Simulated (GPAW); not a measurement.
Entries from a set of simulations; values are calculated unless marked as measured.

## Screening of a field by 2H-TiI2 monolayer

The cell holds 3 atoms: 2 I and 1 Ti. Cell: a = 3.765 Å, b = 3.765 Å, c = 17.629 Å, α = 90.0°, β = 90.0°, γ = 120.0°. Vacuum lies along c.

| Item | Value |
| --- | --- |
| method | GPAW, PAW setups; slab in vacuum (and 2 further levels or steps) |
| program | GPAW 26.7.0 |
| settings of one run | mode pw, cutoff 400 eV, PBE, k mesh (9, 9), fermi-dirac smearing, smearing width 0.05 eV, nbands 160, dipole on, probe 4.8 Å, vac 7 Å |
| cost | 10 runs, 6.9 min in all on 1 thread of INTEL XEON PLATINUM 8581C at 2.30GHz (Emerald Rapids), shared host (the runs of this entry) |
| notes | The layer’s cell and atoms come from the relaxation; spin-orbit coupling and temperature are left out. |
| work function, both faces (Fermi level placed in the gap by the smearing) | 3.38 eV |
| ionisation energy from the upper face (highest filled level on the mesh) | 3.68 eV |
| electron affinity from the upper face (lowest empty Kohn-Sham level on the mesh) | 3.00 eV |
| dipole along the normal | -1.0e-4 e Å, near the numerical noise |
| induced dipole per field | 0.401 e Å per V/Å |
| out-of-plane polarisability per area, α/(ε0 A) | 5.91 Å |

The field induces 0.401 e Å per V/Å, a polarisable thickness α/(ε0 A) of 5.91 Å beside 3.63 Å between the outermost nuclei. A perfect conductor would give the distance between its two image planes; a dielectric of thickness t gives t(1 - 1/ε). The levels nearest the Fermi level on the mesh lie 0.678 eV apart, so the slab is gapped there: the smearing puts the Fermi level inside the gap, and from either face the ionisation energy is the work function plus 0.29 eV. Both are Kohn-Sham levels on the mesh, and semilocal gaps are too small, so the affinity tends to come out too large and the ionisation energy too small.

[Hosts, paths, dates, database ids (printed as entryN), source tags and the programs' standing remarks are cut or masked in the printed files.]
